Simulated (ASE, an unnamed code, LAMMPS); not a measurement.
# 1/2<110> screw dislocation dipole in Si (shuffle set) (120 atoms): cost and accuracy of settings

One fixed geometry of 1/2<110> screw dislocation dipole in Si (shuffle set) (120 atoms) is solved on a ladder of settings. A setting counts as converged where the r.m.s. difference of forces stays under 1 % of the r.m.s. force.

Main program and level: unnamed code; Kohn-Sham DFT, PBE, PAW (set soft_2), plane waves.

## 1. The structure

The cell holds 120 atoms: 120 Si. Cell: a = 33.258 Å, b = 18.911 Å, c = 3.840 Å, α = 95.8°, β = 90.0°, γ = 90.0°. It derives from Si (diamond-structure). Diamond-structure Si (a = 5.431 Å), x, y, z along [11-2], [111], [1-10], 5 x 2 x 1 period; two opposite 1/2<110> screw dislocations along z, half a cell apart on one glide plane, laid by the isotropic elastic field summed over images, cell tilted by half the Burgers vector; annealed from 200 K for 3 ps and minimised with a classical potential.

Limits known from the start: The cell is under 6 Å thick along one periodic direction, so every atom has periodic images of itself close by, which move with it. The host structure and its lattice constant were typed by rule, without a check against the phase diagram.

## 2. The classical run that made the cell

A classical potential prepares the built cell, by minimisation and a short run of dynamics.

This step: classical potential: Stillinger-Weber (Stillinger and Weber, Phys. Rev. B 31, 5262 (1985)) (LAMMPS stable Jul 2025 - Update 4).

in.lammps reads:

```
units metal
atom_style atomic
boundary p p p
atom_modify map array
read_data structure.data
pair_style sw
pair_coeff * * Si.sw Si
thermo_style custom step temp pe press lx ly lz fmax
thermo 200
timestep 0.001
velocity all create 200 2 dist gaussian
fix md all nvt temp 200 10 0.1
run 3000
unfix md
min_style cg
minimize 0 1e-4 3000 30000
write_data relaxed.data nocoeff
```

Run with:

```
$ lmp -in in.lammps -log log.lammps -screen none -nocite
```

Numbers of over 12 decimals in the logs are rounded to 6 here.

What it wrote:

```text
LAMMPS (22 Jul 2025 - Update 4)
  120 atoms
   Step          Temp          PotEng         Press            Lx             Ly             Lz            Fmax     
         0   200           -508.81906     -451.55642      33.257947      18.911269      3.8204503      5.2294046    
       200   172.86093     -509.99806     -2093.9981      33.257947      18.911269      3.8204503      2.842139     
       400   202.32961     -511.74333     -2603.8822      33.257947      18.911269      3.8204503      1.8520906    
       600   148.4919      -511.34196     -4425.7839      33.257947      18.911269      3.8204503      3.0077104    
       800   165.20787     -512.04795     -2881.3912      33.257947      18.911269      3.8204503      1.7353739    
      1000   139.49513     -512.1526      -3539.6802      33.257947      18.911269      3.8204503      2.1094052    
      1200   120.93149     -512.095       -3169.5968      33.257947      18.911269      3.8204503      1.5473706    
      1400   121.54088     -512.26554     -4058.3391      33.257947      18.911269      3.8204503      2.0866125    
      1600   82.169378     -512.03752     -3682.7939      33.257947      18.911269      3.8204503      1.5534993    
      1800   83.935399     -512.55874     -4042.3348      33.257947      18.911269      3.8204503      1.6419371    
      2000   59.023253     -512.52107     -3738.1265      33.257947      18.911269      3.8204503      1.2969258    
      2200   57.34374      -512.85367     -4546.6461      33.257947      18.911269      3.8204503      1.1201981    
      2400   51.170994     -513.11523     -4077.5441      33.257947      18.911269      3.8204503      1.0088421    
      2600   41.440576     -513.35965     -5493.8646      33.257947      18.911269      3.8204503      0.75949931   
      2800   32.588641     -513.58659     -3925.1488      33.257947      18.911269      3.8204503      0.735018     
      3000   18.680793     -513.75294     -5722.4278      33.257947      18.911269      3.8204503      0.53461078   
   Step          Temp          PotEng         Press            Lx             Ly             Lz            Fmax     
      3000   18.680793     -513.75294     -5722.4278      33.257947      18.911269      3.8204503      0.53461078   
      3061   18.680793     -514.04816     -5164.1862      33.257947      18.911269      3.8204503      1.5511471e-05
Minimization stats:
  Stopping criterion = force tolerance
  Energy initial, next-to-last, final = 
     -513.752939116991  -514.048161296053  -514.048161296726
  Force two-norm initial, final = 3.4684613 9.1067477e-05
  Force max component initial, final = 0.53461078 1.5511471e-05
  Iterations, force evaluations = 61 122
```

## 3. Plane-wave single point

This run is the reference for what follows, at a cutoff of 420 eV.

input.yaml reads:

```yaml
crystal:
  lattice:
    - [33.25795, 0.0, 0.0]
    - [0.0, 18.91127, 0.0]
    - [0.0, -0.38992, 3.82045]
  atoms:
    - { symbol: Si, position: [0.8997, 0.0002, 0.7004] }
    - { symbol: Si, position: [0.89987, 0.12545, 0.7363] }
    - { symbol: Si, position: [0.96659, 0.16705, 0.728] }
    - { symbol: Si, position: [0.96681, 0.29199, 0.74314] }
    - { symbol: Si, position: [0.79996, 0.99975, 0.19474] }
    - { symbol: Si, position: [0.80004, 0.12525, 0.25749] }
    - { symbol: Si, position: [0.8666, 0.16772, 0.25778] }
    - { symbol: Si, position: [0.86677, 0.29311, 0.30411] }
    - { symbol: Si, position: [0.93346, 0.33442, 0.26298] }
    - { symbol: Si, position: [0.93395, 0.45927, 0.25174] }
    - { symbol: Si, position: [0.70013, 0.99955, 0.67335] }
    - { symbol: Si, position: [0.7003, 0.1248, 0.76271] }
    - { symbol: Si, position: [0.7668, 0.16765, 0.78122] }
    - { symbol: Si, position: [0.7669, 0.29315, 0.86466] }
    - { symbol: Si, position: [0.83334, 0.33553, 0.83062] }
    - { symbol: Si, position: [0.83448, 0.46139, 0.88761] }
    - { symbol: Si, position: [0.90029, 0.50189, 0.76912] }
    - { symbol: Si, position: [0.90111, 0.62215, 0.6185] }
    - { symbol: Si, position: [0.96687, 0.66704, 0.66971] }
    - { symbol: Si, position: [0.96644, 0.79155, 0.65264] }
    - { symbol: Si, position: [0.6, 0.99988, 0.1465] }
    - { symbol: Si, position: [0.60026, 0.1248, 0.25238] }
    - { symbol: Si, position: [0.66696, 0.16679, 0.28718] }
    - { symbol: Si, position: [0.66715, 0.29185, 0.39505] }
    - { symbol: Si, position: [0.7335, 0.33558, 0.39472] }
    - { symbol: Si, position: [0.73322, 0.4609, 0.51625] }
    - { symbol: Si, position: [0.79821, 0.50815, 0.42872] }
    - { symbol: Si, position: [0.80179, 0.61685, 0.98306] }
    - { symbol: Si, position: [0.86678, 0.6641, 0.11785] }
    - { symbol: Si, position: [0.8665, 0.78942, 0.12164] }
    - { symbol: Si, position: [0.93285, 0.83315, 0.16571] }
    - { symbol: Si, position: [0.93304, 0.95821, 0.18289] }
    - { symbol: Si, position: [0.49974, 0.0002, 0.62551] }
    - { symbol: Si, position: [0.5, 0.12512, 0.73139] }
    - { symbol: Si, position: [0.56679, 0.1665, 0.77656] }
    - { symbol: Si, position: [0.56696, 0.29126, 0.89365] }
    - { symbol: Si, position: [0.63356, 0.33345, 0.92359] }
    - { symbol: Si, position: [0.63313, 0.45796, 0.06517] }
    - { symbol: Si, position: [0.69889, 0.50286, 0.05885] }
    - { symbol: Si, position: [0.69971, 0.62311, 0.32974] }
    - { symbol: Si, position: [0.76552, 0.66361, 0.48872] }
    - { symbol: Si, position: [0.76666, 0.78947, 0.5576] }
    - { symbol: Si, position: [0.8331, 0.83185, 0.63401] }
    - { symbol: Si, position: [0.8332, 0.95735, 0.67607] }
    - { symbol: Si, position: [0.3997, 0.0002, 0.11519] }
    - { symbol: Si, position: [0.39987, 0.12545, 0.20455] }
    - { symbol: Si, position: [0.46659, 0.16705, 0.25444] }
    - { symbol: Si, position: [0.46681, 0.29199, 0.36424] }
    - { symbol: Si, position: [0.53354, 0.33327, 0.41985] }
    - { symbol: Si, position: [0.53352, 0.45775, 0.56435] }
    - { symbol: Si, position: [0.5998, 0.50043, 0.59858] }
    - { symbol: Si, position: [0.5996, 0.62426, 0.78405] }
    - { symbol: Si, position: [0.66605, 0.66573, 0.85497] }
    - { symbol: Si, position: [0.66654, 0.79058, 0.99107] }
    - { symbol: Si, position: [0.73323, 0.83189, 0.0735] }
    - { symbol: Si, position: [0.7334, 0.95728, 0.15256] }
    - { symbol: Si, position: [0.29996, 0.99975, 0.62041] }
    - { symbol: Si, position: [0.30004, 0.12525, 0.68316] }
    - { symbol: Si, position: [0.3666, 0.16772, 0.72534] }
    - { symbol: Si, position: [0.36677, 0.29311, 0.80439] }
    - { symbol: Si, position: [0.43346, 0.33442, 0.88683] }
    - { symbol: Si, position: [0.43395, 0.45927, 0.02292] }
    - { symbol: Si, position: [0.5004, 0.50074, 0.09385] }
    - { symbol: Si, position: [0.5002, 0.62457, 0.27932] }
    - { symbol: Si, position: [0.56648, 0.66725, 0.31355] }
    - { symbol: Si, position: [0.56646, 0.79173, 0.45805] }
    - { symbol: Si, position: [0.63319, 0.83301, 0.51366] }
    - { symbol: Si, position: [0.63341, 0.95795, 0.62345] }
    - { symbol: Si, position: [0.20013, 0.99955, 0.1416] }
    - { symbol: Si, position: [0.2003, 0.1248, 0.17749] }
    - { symbol: Si, position: [0.2668, 0.16765, 0.20183] }
    - { symbol: Si, position: [0.2669, 0.29315, 0.24388] }
    - { symbol: Si, position: [0.33334, 0.33553, 0.3203] }
    - { symbol: Si, position: [0.33448, 0.46139, 0.38917] }
    - { symbol: Si, position: [0.40029, 0.50189, 0.54816] }
    - { symbol: Si, position: [0.40111, 0.62214, 0.81904] }
    - { symbol: Si, position: [0.46687, 0.66704, 0.81273] }
    - { symbol: Si, position: [0.46644, 0.79155, 0.9543] }
    [... 36 atom lines left out ...]
    - { symbol: Si, position: [0.06648, 0.66725, 0.16909] }
    - { symbol: Si, position: [0.06646, 0.79173, 0.14907] }
    - { symbol: Si, position: [0.13319, 0.83301, 0.13475] }
    - { symbol: Si, position: [0.13341, 0.95795, 0.14989] }
    - { symbol: Si, position: [0.03304, 0.83374, 0.66489] }
    - { symbol: Si, position: [0.03321, 0.9585, 0.67256] }
kpoints:
  mp_grid: { grid: [1, 1, 4] }
hamiltonian:
  xc: pbe
scf:
  occupations: { method: fermi_dirac, width: 0.05 }
output:
  forces: true
  stress: true
  populations: true
  dos:
    method: { smearing: { sigma: 0.1 } }
    de: 0.1
    projected: { site_lists: { Si: [Si] } }
  eigenvalues: true
  write_density: true
  write_potential: true
  volumetric_format: npy
  elf: true
```

Run with:

```
$ dft run input.yaml --threads 4 --pin off --max-ram 8192MiB --backend cpu --events-out ev --progress --plain --runs-dir out
```

What it wrote:

```text
Warning: the atoms were moved onto the symmetric positions of the space group found under crystal.symmetry.tolerance 1.0e-5 (fractional; no operation is sought that the atoms, as they stand in a round, miss by more than twice it, and no atom is moved by as much as it), and the run uses the moved positions. [...]
Warning: crystal.symmetry: narrowed to the stabiliser of the k-point mesh — unitary ops 4 → 2; excluded 2 operations that carry a point of the 1×1×4 mesh (shift [0, 0, 0]) off the mesh (the run samples exactly the mesh kpoints.mp_grid names, as under crystal.symmetry.detect: [...]
Engine: dft, aarch64-unknown-linux-gnu
Pseudopotentials: kind: paw
Pseudopotential: Si, paw, valence charge 4, recommended cutoff 420 eV (normal), Si.paw
[... 5 lines on functional and potentials left out ...]
Crystal: 120 atoms, lattice volume = 2402.872 Å³
Basis set: ecut = 420 eV, 47099 PW (Γ), exchange–correlation on 450×256×54 points (8 copies of the dense FFT grid, shifted against one another)
Bands: 360, of which v1, the nominal top of the filled ones, is band 240 counted from 1 (239 counted from 0)
Symmetry: 2 space group operations
k-points: 3 of 4
[... 3 lines on functional and potentials left out ...]
Initial density: superposition of atomic densities (neutral atoms: chi_scale 0, normalization atom), corrected by the library's trained network
Initial wavefunctions: pseudopotential atomic-orbital guess
Functional: x = pbe(κ = 0.804, μ = 0.219515), c = pbe(β = 0.066725)
SCF iter   1: F=—  HF=-76286.824967 eV  |F-HF|=—  |Δ(HF+E_count)|=         —  Δρ=1.92e-3  dr2=3.16e-1  ethr=1.77e-3  ⟨swp⟩=6.0  Hψ=5163  notcnv=0  defer=170
preconditioner: auto → Kerker (q_TF=auto, 2.086 Å⁻¹)  [metal: Δε(μ)=0.111 eV  Ē_g=7.774 eV  σ=0.050 eV  W_gap=0.50  n_scr=386 (ndim 8)  ℏωp=16.6 eV  f_vac=0.000  D(μ)=8.06/eV (n_scr^D=32)]
SCF iter   2: F=—  HF=-76286.819629 eV  |F-HF|=—  |Δ(HF+E_count)|=   5.34e-3  Δρ=1.15e-3  dr2=1.61e-1  ethr=6.58e-5  ⟨swp⟩=1.0  Hψ=1242  notcnv=0  defer=197
SCF iter   3: F=—  HF=-76286.809028 eV  |F-HF|=—  |Δ(HF+E_count)|=   1.06e-2  Δρ=2.14e-4  dr2=2.08e-2  ethr=3.36e-5  ⟨swp⟩=2.3  Hψ=1053  notcnv=0  defer=197
SCF iter   4: F=—  HF=-76286.808106 eV  |F-HF|=—  |Δ(HF+E_count)|=   9.22e-4  Δρ=8.93e-5  dr2=6.41e-3  ethr=4.33e-6  ⟨swp⟩=1.0  Hψ=818  notcnv=0  defer=197
SCF iter   5: F=—  HF=-76286.807756 eV  |F-HF|=—  |Δ(HF+E_count)|=   3.50e-4  Δρ=4.66e-5  dr2=1.46e-3  ethr=1.34e-6  ⟨swp⟩=1.0  Hψ=818  notcnv=0  defer=197
SCF iter   6: F=—  HF=-76286.807691 eV  |F-HF|=—  |Δ(HF+E_count)|=   6.54e-5  Δρ=1.84e-5  dr2=4.00e-4  ethr=3.03e-7  ⟨swp⟩=1.0  Hψ=818  notcnv=0  defer=197
SCF iter   7: F=—  HF=-76286.807774 eV  |F-HF|=—  |Δ(HF+E_count)|=   8.34e-5  Δρ=1.05e-5  dr2=9.85e-5  ethr=8.33e-8  ⟨swp⟩=1.0  Hψ=818  notcnv=0  defer=197
SCF iter   8: F=—  HF=-76286.806089 eV  |F-HF|=—  |Δ(HF+E_count)|=   1.68e-3  Δρ=5.72e-6  dr2=1.76e-5  ethr=2.05e-8  ⟨swp⟩=1.0  Hψ=1080  notcnv=0  defer=201
SCF iter   9: F=—  HF=-76286.806089 eV  |F-HF|=—  |Δ(HF+E_count)|=   4.03e-7  Δρ=2.44e-6  dr2=1.59e-6  ethr=3.66e-9  ⟨swp⟩=1.0  Hψ=818  notcnv=0  defer=201
SCF iter  10: F=—  HF=-76286.806089 eV  |F-HF|=—  |Δ(HF+E_count)|=   4.17e-8  Δρ=8.45e-7  dr2=3.29e-7  ethr=3.32e-10  ⟨swp⟩=1.0  Hψ=818  notcnv=0  defer=201
SCF iter  11: F=-76286.806088 eV  HF=-76286.806089 eV  |F-HF|=3.53e-8  |Δ(HF+E_count)|=   1.24e-8  Δρ=3.93e-7  dr2=4.34e-8  ethr=2.08e-11  ⟨swp⟩=20.0  Hψ=9209  notcnv=0
SCF 1 converged in 11 iterations: F = -76286.806088 eV  dr2 = 4.34e-8
  greatest PAW one-centre occupation: 0.642 electrons in one spin orbital (limit 2), on the Si atom at site 100 (counted from 0), in its partial waves of l = 0
SCF converged after 11 iterations
Free energy (F): -76286.806088 eV
Harris-Foulkes:  -76286.806089 eV  (|F-HF|=3.53e-8)
Internal energy: -76286.728199 eV  (E = F + TS)
E sigma→0 (E₀):  -76286.767144 eV
Entropy (-TS):   -0.077890 eV (-0.649 meV/atom)
Fermi energy:    6.440141 eV
--- Per-component energies (eV) ---
  E_band       = 579.442680
  E_kinetic    = 4834.317678
  E_local      = -3214.875243  (includes V_loc(G=0)·N_el)
  E_nonlocal   = 3110.941777
  E_hartree    = 873.124399
  E_xc         = -6616.540031
  E_vxc        = -5601.509775  (∫ρ·V_xc dr)
  E_paw        = -61532.316743  (= ΣΔE_a)
  E_vpaw       = -295.681684  (= ΣTr[D̂ρ^β])
  E_aug_tail   = 0.000724  (compensation charges beyond the density's cutoff)
  E_ewald      = -13741.380759
  E_smearing   = -0.077890  (= −TS)
  E_closure    = -0.000000  (closes the sum)
  Σ components = -76286.806088   (vs F -76286.806088, Δ=0.00e0)
--- Forces (eV/Å), atoms counted from 1 ---
  atom   1  Si     0.01854606    -0.02153066    -0.01930440
  atom   2  Si    -0.03139671     0.01516774     0.01439196
  atom   3  Si     0.01441382    -0.03119902    -0.05253463
  atom   4  Si    -0.00814803     0.02827662     0.03113957
  atom   5  Si    -0.00567958    -0.03202693    -0.00200556
  atom   6  Si     0.00711941     0.03489343     0.00232406
  atom   7  Si     0.05863693     0.00652234    -0.00341660
  atom   8  Si    -0.05663292    -0.05116616    -0.02767030
  atom   9  Si     0.01186738    -0.05340676    -0.09102357
  atom  10  Si    -0.02861406    -0.07687320    -0.02615106
  atom  11  Si     0.02212646    -0.02264139     0.01272219
  atom  12  Si    -0.01346967     0.02534935    -0.03648084
  atom  13  Si     0.02024695    -0.02739544     0.05523431
  atom  14  Si     0.03121471     0.04057578    -0.03519535
[...]
atom 119  Si    -0.00903947    -0.03585727    -0.04491713
  atom 120  Si    -0.00314688     0.04222204     0.03597447
  max |Σ_I F_I| component: 1.69e-16 eV/Å
--- Stress (GPa, compression-positive) ---
        1.396132      -0.814439      -0.070969
       -0.814439       1.259485       0.017783
       -0.070968       0.017783       0.908946
  P = ⅓ Tr σ = 1.1882 GPa (11.882 kbar)
--- Band table (eV) ---
  k-point 0: bands = ["-5.7261", "-5.6400", "-5.5667", "-5.3847", [... 344 levels ...], "9.8283", "9.8378", "9.8391", "9.8613", "9.9052", "9.9137", "9.9162", "9.9179", "9.9868", "9.9919", "9.9933", "10.0087"]
  k-point 1: bands = ["-5.1789", "-5.0968", "-5.0228", "-4.9139", [... 344 levels ...], "10.5208", "10.5382", "10.5429", "10.5605", "10.5699", "10.5962", "10.6286", "10.6580", "10.6898", "10.7113", "10.7191", "10.7501"]
  k-point 2: bands = ["-3.6942", "-3.6757", "-3.6391", "-3.6305", [... 344 levels ...], "10.2055", "10.2711", "10.3540", "10.4065", "10.4565", "10.4747", "10.5373", "10.5478", "10.5479", "10.5590", "10.5696", "10.5857"]
--- Löwdin populations: 120 sites ---
  site symbol       q [e]
     0     Si      3.9605
     1     Si      3.9643
     2     Si      3.9617
[...]
119     Si      3.9621
  spilling = 0.009726 (of n_electrons = 480.000000)
```

Elapsed: 3.3 min, on 4 threads of Arm Neoverse V1, shared host; peak memory 6.1 GiB; 13 min of CPU time.

Reading the cycles: dr2 is the Hartree energy of the density residual (eV), the measure of convergence; HF is the Harris–Foulkes estimate of the energy, which meets the free energy F at convergence.

The program notes that it cut back its work space to fit the memory limit and positions were snapped to a detected symmetry. Further notices: symmetry narrowed by mesh.

Numbers from this run:

```yaml
free_energy: -76286.8061 eV
free_energy_per_atom: -635.7234 eV/atom
scf_cycles: 11
pressure: 1.188 GPa
r_m_s_force_component: 0.09463 eV/Å
longest_force: 0.5934 eV/Å
fermi_energy: 6.44 eV
levels_partly_filled_by_over_2_per_cent: 6
spilling_of_the_projection: 0.009726
```

The r.m.s. force component of 0.095 eV/Å and the pressure of 1.2 GPa set the scale for the differences below.

## 4. Norm-conserving potentials (490 eV)

The potentials are swapped, which tests an error that a higher cutoff doesn't remove. Both sets freeze the same number of core electrons. Besides, the cutoff goes from 420 to 490 eV.

This step: Kohn-Sham DFT, PBE, norm-conserving pseudopotentials, plane waves (unnamed code).

input.yaml, the sections that differ from step 3:

```yaml
hamiltonian:
  xc: pbe
  pseudopotentials: { kind: nc }
output:
  forces: true
  stress: true
  populations: true
  dos:
    method: { smearing: { sigma: 0.08 } }
    de: 0.1
    projected: { site_lists: { Si: [Si] } }
  eigenvalues: true
# crystal, kpoints, scf: as in step 3
```

What it wrote:

```text
[...]
Crystal: 120 atoms, lattice volume = 2402.872 Å³
Basis set: ecut = 489.804952 eV, 58953 PW (Γ), exchange–correlation on 486×288×60 points (8 copies of the dense FFT grid, shifted against one another)
Bands: 360, of which v1, the nominal top of the filled ones, is band 240 counted from 1 (239 counted from 0)
Symmetry: 2 space group operations
k-points: 3 of 4
[...]
SCF iter   1: F=—  HF=-13814.350001 eV  |F-HF|=—  |Δ(HF+E_count)|=         —  Δρ=4.52e-2  dr2=4.57e1  ethr=3.10e-3  ⟨swp⟩=7.0  Hψ=5618  notcnv=0  defer=145
[...]
SCF iter  12: F=—  HF=-13804.147455 eV  |F-HF|=—  |Δ(HF+E_count)|=   1.42e-8  Δρ=5.21e-7  dr2=1.22e-7  ethr=1.17e-10  ⟨swp⟩=1.3  Hψ=835  notcnv=0  defer=284
SCF iter  13: F=-13804.147455 eV  HF=-13804.147455 eV  |F-HF|=1.66e-8  |Δ(HF+E_count)|=   4.13e-9  Δρ=1.83e-7  dr2=1.87e-8  ethr=2.08e-11  ⟨swp⟩=18.0  Hψ=7428  notcnv=0
SCF 1 converged in 13 iterations: F = -13804.147455 eV  dr2 = 1.87e-8
SCF converged after 13 iterations
Free energy (F): -13804.147455 eV
[...]
Internal energy: -13804.069279 eV  (E = F + TS)
E sigma→0 (E₀):  -13804.108367 eV
Entropy (-TS):   -0.078176 eV (-0.651 meV/atom)
Fermi energy:    6.444803 eV
[...]
Σ components = -13804.147455   (vs F -13804.147455, Δ=0.00e0)
--- Forces (eV/Å), atoms counted from 1 ---
  atom   1  Si     0.01831635    -0.02081017    -0.01813074
  atom   2  Si    -0.03076452     0.01418732     0.01469034
  atom   3  Si     0.01397525    -0.03082427    -0.05169193
  atom   4  Si    -0.00783026     0.02745082     0.03074899
[...]
atom 120  Si    -0.00277208     0.04172401     0.03484823
  max |Σ_I F_I| component: 1.37e-16 eV/Å
--- Stress (GPa, compression-positive) ---
        1.365987      -0.815802      -0.070850
       -0.815802       1.221945       0.016313
       -0.070850       0.016313       0.875290
  P = ⅓ Tr σ = 1.1544 GPa (11.544 kbar)
--- Band table (eV) ---
[...]
--- Löwdin populations: 120 sites ---
  site symbol       q [e]
     0     Si      3.9618
     1     Si      3.9657
     2     Si      3.9631
[...]
119     Si      3.9634
  spilling = 0.009355 (of n_electrons = 480.000000)
```

It took 5.5 min on 4 threads; peak memory 7.5 GiB; 22 min of CPU time.

Forces differ from the reference by 2.0 meV/Å r.m.s., 2.1 % of their size; the pressure by -0.034 GPa. It took 5.5 min and 13 cycles; the reference's time can't be set against it, since the two runs asked for unlike analyses.

(Part 1 of 3 ends here.)

[Logs are printed without paths, hosts, clocks, repeated set-up lines and the standing remarks that a program may print on its own settings, such as how far it seeks lower states.]

[Hosts, paths, dates, database ids (printed as entryN), source tags and the programs' standing remarks are cut or masked in the printed files.]
